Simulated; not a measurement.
# Simulated STM of V(100)-(3x1)-Br, top site

Aim: Tersoff-Hamann images and vacuum spectra of V(100)-(3x1)-Br, top site.

Program: an electronic-structure code. Level of theory: plane-wave DFT, PBE, built-in PAW, in the first sound run; inputs show where later runs differ. Results are calculated unless marked as measured.

Most raw output is cut from this account.

## (1) The starting structure

The cell holds 16 atoms: 15 V and 1 Br. Its edges and angles: a = 9.060 Å, b = 3.020 Å, c = 25.824 Å, α = 90.0°, β = 90.0°, γ = 90.0°. Vacuum lies along c.

## (2) Relaxing the slab

The structure is relaxed first, because levels and dipoles at a surface follow the positions of the outer atoms.

File input.yaml:

```yaml
crystal:
  lattice:
    - [9.06, 0.0, 0.0]
    - [0.0, 3.02, 0.0]
    - [0.0, 0.0, 25.8240646544]
  atoms:
    - { symbol: V, position: [0.0, 0.0, 0.3291503531] }
    - { symbol: V, position: [0.33333333, 0.0, 0.3291503531] }
    - { symbol: V, position: [0.66666667, 0.0, 0.3291503531] }
    - { symbol: V, position: [0.16666667, 0.5, 0.3876229453] }
    - { symbol: V, position: [0.5, 0.5, 0.3876229453] }
    - { symbol: V, position: [0.83333333, 0.5, 0.3876229453] }
    - { symbol: V, position: [0.0, 0.0, 0.4460955374] }
    - { symbol: V, position: [0.33333333, 0.0, 0.4460955374] }
    - { symbol: V, position: [0.66666667, 0.0, 0.4460955374] }
    - { symbol: V, position: [0.16666667, 0.5, 0.5045681295] }
    - { symbol: V, position: [0.5, 0.5, 0.5045681295] }
    - { symbol: V, position: [0.83333333, 0.5, 0.5045681295] }
    - { symbol: V, position: [0.0, 0.0, 0.5630407217] }
    - { symbol: V, position: [0.33333333, 0.0, 0.5630407217] }
    - { symbol: V, position: [0.66666667, 0.0, 0.5630407217] }
    - { symbol: Br, position: [0.0, 0.0, 0.6708496469] }
kpoints:
  mp_grid: { grid: [3, 9, 1] }
hamiltonian:
  xc: pbe
scf:
  occupations: { method: fermi_dirac, width: 0.1 }
  convergence: { dr2_threshold: 1.0e-08 }
efield:
  axis: 3
  dipole_correction: true
  ramp_position: 0.97
  ramp_width: 0.06
relax:
  f_tol: 0.015
  max_steps: 90
  constraints: [{ sites: [0, 1, 2, 3, 4, 5] }]
output:
  write_potential: true
  write_density: true
  volumetric_format: npy
```

The run is started by

```
$ dft run input.yaml --threads 4 --pin off --max-ram 6144MiB --backend cpu --events-out ev --progress --plain --runs-dir out
```

Run time: 90 s. Hardware: 4 threads of Intel Xeon 6975P-C (Granite Rapids), shared host; peak memory 2.2 GiB.

This run has no spin polarisation, although V can carry a moment.

Step by step:

```csv
step,energy less that of the first step (eV),largest force component (eV/Å)
1,0.0000,1.3427
2,-0.5226,1.0893
3,-0.7702,0.3203
4,-0.7814,0.2591
5,-0.8221,0.0473
6,-0.8226,0.0208
7,-0.8227,0.0020
```

Forces are held to the 4 operations that the run works with; a distortion that breaks them can't arise in this run.

The atoms that moved most (Å):

```csv
atom,dx,dy,dz,length
Br16,0.000,0.000,-0.479,0.479
V14,-0.093,0.000,-0.291,0.306
V15,0.093,0.000,-0.291,0.306
V8,0.005,0.000,-0.048,0.048
V9,-0.005,0.000,-0.048,0.048
V7,0.000,0.000,-0.041,0.041
V13,0.000,0.000,-0.038,0.038
V10,-0.014,0.000,-0.032,0.035
```

Numbers from this step:

```yaml
energy_at_zero_smearing: -46462.4399 eV
work_function_upper_face: 4.562 eV
work_function_lower_face: 3.841 eV
dipole_along_the_normal: -0.1089 e·Å
step_between_the_vacuum_levels: 0.7204 eV
```

The relaxation took 7 steps and lowered the energy by 0.82 eV; the largest force on the free atoms ends at 0.0020 eV/Å.

The work function of the upper face is 4.56 eV.

## (3) Band densities for the images

This step: plane-wave DFT, PBE, built-in PAW; Tersoff-Hamann images.

In the Tersoff-Hamann model the current follows the density of the states between the Fermi level and the bias, at the tip's place. That density is a faint tail, so the mesh is dense, empty bands are added and converged tightly, and narrow windows give the spectrum.

File input.yaml:

```yaml
crystal:
  lattice:
    - [9.06, 0.0, 0.0]
    - [0.0, 3.02, 0.0]
    - [0.0, 0.0, 25.8240646544]
  atoms:
    - { symbol: V, position: [0.0, 0.0, 0.3291503531] }
    - { symbol: V, position: [0.33333333, 0.0, 0.3291503531] }
    - { symbol: V, position: [0.66666667, 0.0, 0.3291503531] }
    - { symbol: V, position: [0.16666667, 0.5, 0.3876229453] }
    - { symbol: V, position: [0.5, 0.5, 0.3876229453] }
    - { symbol: V, position: [0.83333333, 0.5, 0.3876229453] }
    - { symbol: V, position: [0.0, 0.0, 0.4445098398] }
    - { symbol: V, position: [0.3339083556, 0.0, 0.4442310936] }
    - { symbol: V, position: [0.6660916444, 0.0, 0.4442310936] }
    - { symbol: V, position: [0.165147893, 0.5, 0.5033233167] }
    - { symbol: V, position: [0.5, 0.5, 0.5039565845] }
    - { symbol: V, position: [0.834852107, 0.5, 0.5033233167] }
    - { symbol: V, position: [0.0, 0.0, 0.5615645206] }
    - { symbol: V, position: [0.323035033, 0.0, 0.5517583012] }
    - { symbol: V, position: [0.676964967, 0.0, 0.5517583012] }
    - { symbol: Br, position: [0.0, 0.0, 0.6522925977] }
kpoints:
  mp_grid: { grid: [8, 20, 1] }
hamiltonian:
  xc: pbe
scf:
  occupations: { method: fermi_dirac, width: 0.05 }
  convergence: { dr2_threshold: 1.0e-09 }
  n_extra_bands: 31
efield:
  axis: 3
  dipole_correction: true
  ramp_position: 0.97
  ramp_width: 0.06
output:
  band_densities:
    - { e_range: [-0.2, 0] }
    - { e_range: [-0.7, 0] }
    - { e_range: [-1.5, 0] }
    - { e_range: [0, 0.2] }
    - { e_range: [0, 0.7] }
    - { e_range: [0, 1.5] }
    - { e_range: [-2.0, -1.8] }
    - { e_range: [-1.8, -1.6] }
    - { e_range: [-1.6, -1.4] }
    - { e_range: [-1.4, -1.2] }
    - { e_range: [-1.2, -1.0] }
    - { e_range: [-1.0, -0.8] }
    - { e_range: [-0.8, -0.6] }
    - { e_range: [-0.6, -0.4] }
    - { e_range: [-0.4, -0.2] }
    - { e_range: [0.2, 0.4] }
    - { e_range: [0.4, 0.6] }
    - { e_range: [0.6, 0.8] }
    - { e_range: [0.8, 1.0] }
    - { e_range: [1.0, 1.2] }
    - { e_range: [1.2, 1.4] }
    - { e_range: [1.4, 1.6] }
    - { e_range: [1.6, 1.8] }
    - { e_range: [1.8, 2.0] }
  band_residual_tolerance: 0.0001
  dos: { projected: true, e_range: [-5, 4] }
  write_potential: true
  write_density: true
  volumetric_format: npy
```

The job ended after 3.3 min (4 threads; peak memory 4.7 GiB; 13 min of CPU time).

This step gave:

| Item | Value |
| --- | --- |
| energy at zero smearing | -46462.4651 eV |
| work function, upper face | 4.584 eV |
| work function, lower face | 3.871 eV |
| dipole along the normal | -0.1079 e·Å |
| decay constant at -0.2 V | 1.290 Å⁻¹ |
| decay constant at -0.7 V | 1.309 Å⁻¹ |
| decay constant at -1.5 V | 1.340 Å⁻¹ |
| decay constant at +0.2 V | 1.196 Å⁻¹ |
| decay constant at +0.7 V | 1.157 Å⁻¹ |
| decay constant at +1.5 V | 1.063 Å⁻¹ |
| step between the vacuum levels | 0.7137 eV |

Tip height over the top atom over a1 and a2. Constant current at the density 2.234e-07 e/Å^3, sample bias +0.2 V.

Ten even steps from '0' (2.88 Å) to '9' (3.86 Å):
```
9998753100000002468999
9998753100000002468999
9998752100000002468999
9998752000000002467999
9998652000000002467899
9998642000000001467899
9998642000000001467899
9998642000000001467899
9998642000000001367899
9998642000000001357899
9998642000000001357899
9998642000000001357899
9998642000000001357899
9998642000000001357899
9998642000000001367899
9998642000000001467899
9998642000000001467899
9998642000000001467899
9998652000000002467899
9998752000000002467999
9998752100000002468999
9998753100000002468999
9998753100000002468999
9998753100000002468999
```
Columns: a1 from 0 to 0.984; rows upwards: a2 from 0 to 0.958.

Tip height over the top atom over a1 and a2. Constant current at the density 2.858e-06 e/Å^3, sample bias +0.7 V.

Values in Å, 12 rows by 16 columns, each cell a mean:
```
3.75 3.75 3.70 3.57 3.38 3.10 2.92 2.86 2.86 2.90 3.05 3.31 3.53 3.68 3.74 3.75
3.76 3.75 3.70 3.57 3.37 3.10 2.92 2.86 2.86 2.90 3.04 3.31 3.53 3.68 3.74 3.76
3.77 3.76 3.70 3.57 3.37 3.10 2.92 2.86 2.86 2.90 3.04 3.31 3.52 3.68 3.75 3.77
3.78 3.76 3.70 3.57 3.36 3.09 2.92 2.86 2.86 2.90 3.04 3.30 3.52 3.68 3.75 3.77
3.78 3.77 3.71 3.56 3.36 3.09 2.92 2.86 2.86 2.89 3.03 3.29 3.52 3.68 3.76 3.78
3.78 3.77 3.71 3.56 3.36 3.09 2.92 2.86 2.86 2.89 3.03 3.29 3.51 3.68 3.76 3.78
3.78 3.77 3.71 3.56 3.36 3.09 2.92 2.86 2.86 2.89 3.03 3.29 3.51 3.68 3.76 3.78
3.78 3.76 3.70 3.56 3.36 3.09 2.92 2.86 2.86 2.89 3.03 3.30 3.52 3.68 3.75 3.78
3.77 3.76 3.70 3.57 3.37 3.09 2.92 2.86 2.86 2.90 3.04 3.30 3.52 3.68 3.75 3.77
3.76 3.75 3.70 3.57 3.37 3.10 2.92 2.86 2.86 2.90 3.04 3.31 3.52 3.68 3.75 3.76
3.75 3.75 3.70 3.57 3.37 3.10 2.92 2.86 2.86 2.90 3.05 3.31 3.53 3.68 3.74 3.75
3.75 3.75 3.70 3.57 3.38 3.10 2.92 2.86 2.86 2.90 3.05 3.31 3.53 3.68 3.74 3.75
```
Columns: a1 from 0 to 0.984; rows upwards: a2 from 0 to 0.958.

Tip height over the top atom over a1 and a2. Constant current at the density 3.969e-07 e/Å^3, sample bias -0.2 V.

Ten even steps from '_' (2.89 Å) to '@' (3.91 Å):
```
@@@@@@%%##++--..____________..--++**%%@@@@@@
@@@@@@%%##++--..____________..::++**%%@@@@@@
@@@@@@%%##++--..____________..::==**%%%%@@@@
@@@@%%%%##++--..____________..::==**##%%@@@@
@@@@%%%%**++--..______________::==**##%%@@@@
%%%%%%##**++--..______________::==**##%%%%%%
%%%%%%##**==::..______________::==++####%%%%
%%%%####**==::________________..--++**##%%%%
######**++==::________________..--++**######
######**++==::________________..--++**######
######**++==::________________..--++****####
####****++--::________________..--++****####
######**++==::________________..--++****####
######**++==::________________..--++**######
######**++==::________________..--++**######
%%%%####**==::________________..--++**##%%%%
%%%%%%##**==::..______________::==++####%%%%
%%%%%%##**++--..______________::==**##%%%%%%
@@@@%%%%**++--..______________::==**##%%@@@@
@@@@%%%%##++--..____________..::==**##%%@@@@
@@@@@@%%##++--..____________..::==**%%%%@@@@
@@@@@@%%##++--..____________..::++**%%@@@@@@
@@@@@@%%##++--..____________..--++**%%@@@@@@
@@@@@@%%##++--..____________..--++**%%@@@@@@
```
Columns: a1 from 0 to 0.984; rows upwards: a2 from 0 to 0.958.

Tip height over the top atom over a1 and a2. Constant current at the density 2.029e-06 e/Å^3, sample bias -1.5 V.

Values in Å, 12 rows by 16 columns, each cell a mean:
```
3.87 3.83 3.73 3.53 3.27 2.95 2.79 2.77 2.77 2.78 2.90 3.19 3.47 3.69 3.81 3.86
3.86 3.82 3.71 3.51 3.25 2.94 2.79 2.77 2.77 2.78 2.89 3.18 3.45 3.68 3.80 3.85
3.84 3.80 3.69 3.49 3.23 2.92 2.78 2.77 2.77 2.77 2.87 3.15 3.43 3.65 3.78 3.83
3.81 3.77 3.67 3.46 3.20 2.90 2.77 2.76 2.77 2.77 2.85 3.12 3.40 3.63 3.76 3.81
3.79 3.75 3.64 3.43 3.17 2.88 2.77 2.76 2.77 2.76 2.84 3.10 3.37 3.60 3.73 3.79
3.78 3.74 3.63 3.42 3.16 2.87 2.77 2.76 2.77 2.76 2.83 3.08 3.36 3.59 3.72 3.78
3.78 3.75 3.64 3.43 3.16 2.87 2.77 2.76 2.77 2.76 2.83 3.09 3.36 3.60 3.73 3.78
3.80 3.76 3.65 3.45 3.18 2.89 2.77 2.76 2.77 2.76 2.84 3.11 3.38 3.62 3.74 3.80
3.83 3.79 3.68 3.48 3.21 2.91 2.78 2.77 2.77 2.77 2.86 3.14 3.41 3.64 3.77 3.82
3.85 3.81 3.70 3.50 3.24 2.93 2.78 2.77 2.77 2.77 2.88 3.17 3.44 3.67 3.79 3.84
3.86 3.83 3.72 3.52 3.26 2.95 2.79 2.77 2.77 2.78 2.89 3.19 3.46 3.68 3.81 3.86
3.87 3.83 3.73 3.53 3.27 2.95 2.79 2.77 2.77 2.78 2.90 3.20 3.47 3.69 3.82 3.87
```
Columns: a1 from 0 to 0.984; rows upwards: a2 from 0 to 0.958.

Density over a1 and a2. Constant height 3.5 Å over the top atom, sample bias -1.5 V.

Values in units of 1e-6 e/Å³, 12 rows by 16 columns, each cell a mean:
```
5.9 5.3 3.9 2.2 1.2 0.6 0.4 0.3 0.3 0.4 0.5 1.0 1.9 3.5 5.0 5.8
5.7 5.1 3.7 2.2 1.2 0.6 0.4 0.3 0.3 0.4 0.5 1.0 1.9 3.4 4.8 5.6
5.3 4.7 3.5 2.0 1.1 0.6 0.4 0.3 0.3 0.4 0.5 0.9 1.7 3.1 4.5 5.3
4.9 4.4 3.2 1.9 1.0 0.5 0.4 0.3 0.3 0.4 0.5 0.9 1.6 2.9 4.1 4.8
4.6 4.1 3.0 1.8 1.0 0.5 0.4 0.3 0.3 0.4 0.5 0.8 1.5 2.7 3.9 4.5
4.4 3.9 2.9 1.7 1.0 0.5 0.4 0.3 0.3 0.4 0.5 0.8 1.5 2.6 3.7 4.3
4.4 4.0 2.9 1.7 1.0 0.5 0.4 0.3 0.3 0.4 0.5 0.8 1.5 2.7 3.8 4.4
4.7 4.2 3.1 1.8 1.0 0.5 0.4 0.3 0.3 0.4 0.5 0.9 1.6 2.8 4.0 4.7
5.1 4.6 3.4 2.0 1.1 0.6 0.4 0.3 0.3 0.4 0.5 0.9 1.7 3.0 4.3 5.0
5.5 4.9 3.6 2.1 1.1 0.6 0.4 0.3 0.3 0.4 0.5 1.0 1.8 3.3 4.7 5.4
5.8 5.2 3.8 2.2 1.2 0.6 0.4 0.3 0.3 0.4 0.5 1.0 1.9 3.4 4.9 5.7
5.9 5.3 3.9 2.3 1.2 0.6 0.4 0.3 0.3 0.4 0.5 1.0 1.9 3.5 5.0 5.9
```
Columns: a1 from 0 to 0.984; rows upwards: a2 from 0 to 0.958.

Table of local density of states 4 A over the top atom by energy, zero at the Fermi level; values in e/(Å³ eV):

```csv
energy (eV),mean over the cell,over Br (atom 16)
-1.90,3.2e-7,1.1e-6
-1.70,2.5e-7,1.2e-6
-1.50,2.1e-7,7.0e-7
-1.30,1.6e-7,2.8e-7
-1.10,1.9e-7,3.8e-7
-0.90,3.3e-7,7.9e-7
-0.70,3.5e-7,9.8e-7
-0.50,3.3e-7,8.4e-7
-0.30,7.1e-7,2.3e-6
-0.10,5.4e-7,1.5e-6
0.10,3.4e-7,7.9e-7
0.30,4.8e-7,7.8e-7
0.50,1.8e-6,3.7e-6
0.70,3.5e-6,3.8e-6
0.90,5.5e-6,5.7e-6
1.10,3.4e-6,3.6e-6
1.30,3.8e-6,4.8e-6
1.50,3.7e-6,6.2e-6
1.70,4.5e-6,7.4e-6
1.90,3.3e-6,5.5e-6
```

States from 0 to 0.2 eV. Planar mean of the window's density against height over the top atom:

```csv
height over the top atom (Å),planar mean of the window's density (e/Å³)
1.50,3.8e-5
1.75,1.9e-5
2.00,9.5e-6
2.25,4.9e-6
2.50,2.6e-6
2.75,1.4e-6
3.00,7.5e-7
3.25,4.1e-7
3.50,2.2e-7
3.75,1.2e-7
4.00,6.7e-8
4.25,3.7e-8
4.50,2.0e-8
4.75,1.1e-8
5.00,6.3e-9
5.25,3.5e-9
5.50,2.0e-9
5.75,1.1e-9
6.00,6.5e-10
6.25,3.9e-10
6.50,2.5e-10
6.75,1.8e-10
7.00,1.6e-10
```

Projected DOS per atom over height of the atomic layer and energy from the Fermi level. Layers: V3 V3 V3 V3 V3 Br from below.

Ten even steps from '_' (0.09 states/eV) to '@' (3.05 states/eV), each cell a mean:
```
==++======__
@@==--::==__
##::--..++__
**..--..%%__
@@::::::@@..
@@--::::--__
**------++__
**==++==++..
##++**++**..
++****##**..
++==::====..
--==::==--__
--==----==__
========--__
::--==--::==
....::....==
__......__==
__________##
__________%%
__________--
__________==
__________--
```
Columns: height of the atomic layer (Å) from 8.5 to 16.8 (not evenly spaced); rows upwards: energy from the Fermi level (eV) from -4.97 to 1.89.

Band density in the ca plane at fractional y = 0.000, with atoms of V and Br within 0.2 Å of it.

Ten steps, logarithmic in the rise over the least value, from '0' (0.00 Å⁻³) to '9' (0.34 Å⁻³), each cell a mean:
```
57987432367764333578631221222111111111111111
45554322345543333456421122221111111111111111
33333222233333323333321111211111111111111111
22222222233333222233221111111111111111111111
22332222233222222233321111111111111111111111
34443322333332233455422111111111111111111111
46776432356643334787532111111111111111111111
57997422258853335898532111111111111111111111
57886422257753334787532111111111111111111111
45554322344443334554322111111111111111111111
33333222232232223333222111111111111111111111
22222222222222222233222111111111111111111111
22232222222222222333222111111111111111111111
33344322333333223433322111111111111111111111
46776322346653334676432111111111111111111111
57997422258853335798532111111111111111111111
57887432357753335798532111111111111111111111
45554322344443234566432111111111111111111111
33333222333332222334321111111111111111111111
22222222233232222233321111111111111111111111
22332222233333322333221111111111111111111111
33443322333343333344321112221111111111111111
46775432356654333467631122221111111111111111
58997432368864334589741220122111111111111111
```
Columns run along c (16.0 Å, from fractional 0.30 to 0.92 of the cell), rows up along a (9.1 Å). Atoms in or near the plane, at fractional coordinates: V at (0.33, 0.00), V at (0.33, 0.33), V at (0.33, 0.67), V at (0.44, 0.00), V at (0.44, 0.33), V at (0.44, 0.67), V at (0.56, 0.00), V at (0.55, 0.32), V at (0.55, 0.68), Br at (0.65, 0.00).

Band density in the ca plane at fractional y = 0.000, with atoms of V and Br within 0.2 Å of it.

Values in units of 1e-1 Å⁻³, 13 rows by 16 columns, each cell a mean:
```
2.5 3.0 0.4 2.1 2.1 0.5 1.9 2.0 0.1 0.1 0.1 0.0 0.0 0.0 0.0 0.0
0.3 0.4 0.3 0.4 0.4 0.4 0.4 0.3 0.0 0.1 0.0 0.0 0.0 0.0 0.0 0.0
0.3 0.4 0.3 0.4 0.4 0.3 0.4 0.3 0.0 0.0 0.0 0.0 0.0 0.0 0.0 0.0
2.2 2.7 0.4 1.7 1.7 0.5 3.8 1.5 0.1 0.0 0.0 0.0 0.0 0.0 0.0 0.0
3.9 4.7 0.4 2.8 2.8 0.6 4.5 1.7 0.1 0.0 0.0 0.0 0.0 0.0 0.0 0.0
0.6 0.7 0.3 0.6 0.6 0.4 0.6 0.3 0.1 0.0 0.0 0.0 0.0 0.0 0.0 0.0
0.3 0.3 0.2 0.3 0.3 0.3 0.4 0.2 0.1 0.0 0.0 0.0 0.0 0.0 0.0 0.0
1.1 1.3 0.4 0.9 1.0 0.4 1.0 0.5 0.1 0.0 0.0 0.0 0.0 0.0 0.0 0.0
4.5 5.4 0.4 3.1 3.2 0.6 5.8 2.2 0.1 0.0 0.0 0.0 0.0 0.0 0.0 0.0
1.2 1.4 0.4 1.1 1.0 0.5 2.1 1.0 0.1 0.0 0.0 0.0 0.0 0.0 0.0 0.0
0.3 0.3 0.3 0.4 0.3 0.3 0.3 0.2 0.0 0.0 0.0 0.0 0.0 0.0 0.0 0.0
0.5 0.6 0.3 0.6 0.6 0.4 0.6 0.4 0.0 0.1 0.0 0.0 0.0 0.0 0.0 0.0
3.8 4.6 0.4 3.0 3.0 0.5 2.7 3.1 0.1 0.0 0.1 0.0 0.0 0.0 0.0 0.0
```
Columns run along c (16.0 Å, from fractional 0.30 to 0.92 of the cell), rows up along a (9.1 Å). Atoms in or near the plane, at fractional coordinates: V at (0.33, 0.00), V at (0.33, 0.33), V at (0.33, 0.67), V at (0.44, 0.00), V at (0.44, 0.33), V at (0.44, 0.67), V at (0.56, 0.00), V at (0.55, 0.32), V at (0.55, 0.68), Br at (0.65, 0.00).

[end of part 1 of 2]

[Logs are printed without paths, hosts, clocks, repeated set-up lines and the standing remarks that a program may print on its own settings, such as how far it seeks lower states.]

[Hosts, paths, dates, database ids (printed as entryN), source tags and the programs' standing remarks are cut or masked in the printed files.]
